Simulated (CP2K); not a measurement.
Consider allylamine at its PBE geometry (Å).

```xyz
11

C     1.8235   -0.0213    0.1689
C     0.6338    0.5760    0.0481
C    -0.5935   -0.0752   -0.5202
N    -1.7052    0.0125    0.4451
H     1.9750   -1.0542   -0.1526
H     2.6854    0.4995    0.5860
H     0.4989    1.6058    0.3913
H    -0.9073    0.4768   -1.4218
H    -0.3459   -1.1042   -0.8441
H    -1.5003   -0.5601    1.2660
H    -2.5644   -0.3556    0.0335
```

Method: CP2K XAS_TDP, all-electron GAPW, PBEh(45%), aug-cc-pVDZ, TDA, no relativity.

Q: Where do the C K-edge lines lie, and how strong are they?

Leading lines: C1 281.02 eV, C2 281.08 eV and C3 284.13 eV. The leading line of an atom is its first one with 35 % of the strongest within 2.5 eV of its lowest line over the strength cut. 

The first six lines of each atom with a strength over 0.0015:

| atom | energy (eV) | states | strength, one atom |
| --- | --- | --- | --- |
| C1 (bonded to C and 2 H) | 281.02 | 1 | 0.0500 |
|  | 283.94 | 1 | 0.0055 |
|  | 284.38 | 1 | 0.0163 |
|  | 285.05 | 1 | 0.0025 |
|  | 285.55 | 1 | 0.0036 |
|  | 286.00 | 1 | 0.0039 |
| C2 (bonded to 2 C and H) | 281.08 | 1 | 0.0546 |
|  | 284.32 | 1 | 0.0090 |
|  | 284.74 | 1 | 0.0031 |
|  | 285.99 | 1 | 0.0018 |
|  | 286.19 | 1 | 0.0025 |
|  | 286.48 | 1 | 0.0026 |
| C3 (bonded to C, N and 2 H) | 284.13 | 1 | 0.0073 |
|  | 284.69 | 1 | 0.0076 |
|  | 285.16 | 1 | 0.0185 |
|  | 285.50 | 1 | 0.0047 |
|  | 286.42 | 1 | 0.0034 |
|  | 286.45 | 1 | 0.0059 |

Lines are vertical, at one geometry, with no vibrational structure. Without a correction of the core level, line positions, and the gaps between valence and Rydberg lines, follow the share of exact exchange. At this level such K lines come out 3 to 6 eV under measured ones. These values hold no scalar relativity, about 0.1 eV for C 1s. Rydberg lines, and the discretised continuum above threshold, depend on the basis and the box.

Cost of the run (CP2K, core-level spectrum, PBEh(45%), all-electron, C3H7N, 11 atoms, basis aug-cc-pVDZ): 62 s of wall time on 2 threads of Arm Neoverse V2, shared host.

[Banner, clock and machine lines of the logs are left out without a mark of their own.]

[Logs are printed without paths, hosts, clocks, repeated set-up lines and the standing remarks that a program may print on its own settings, such as how far it seeks lower states.]

[Hosts, paths, dates, database ids (printed as entryN), source tags and the programs' standing remarks are cut or masked in the printed files.]
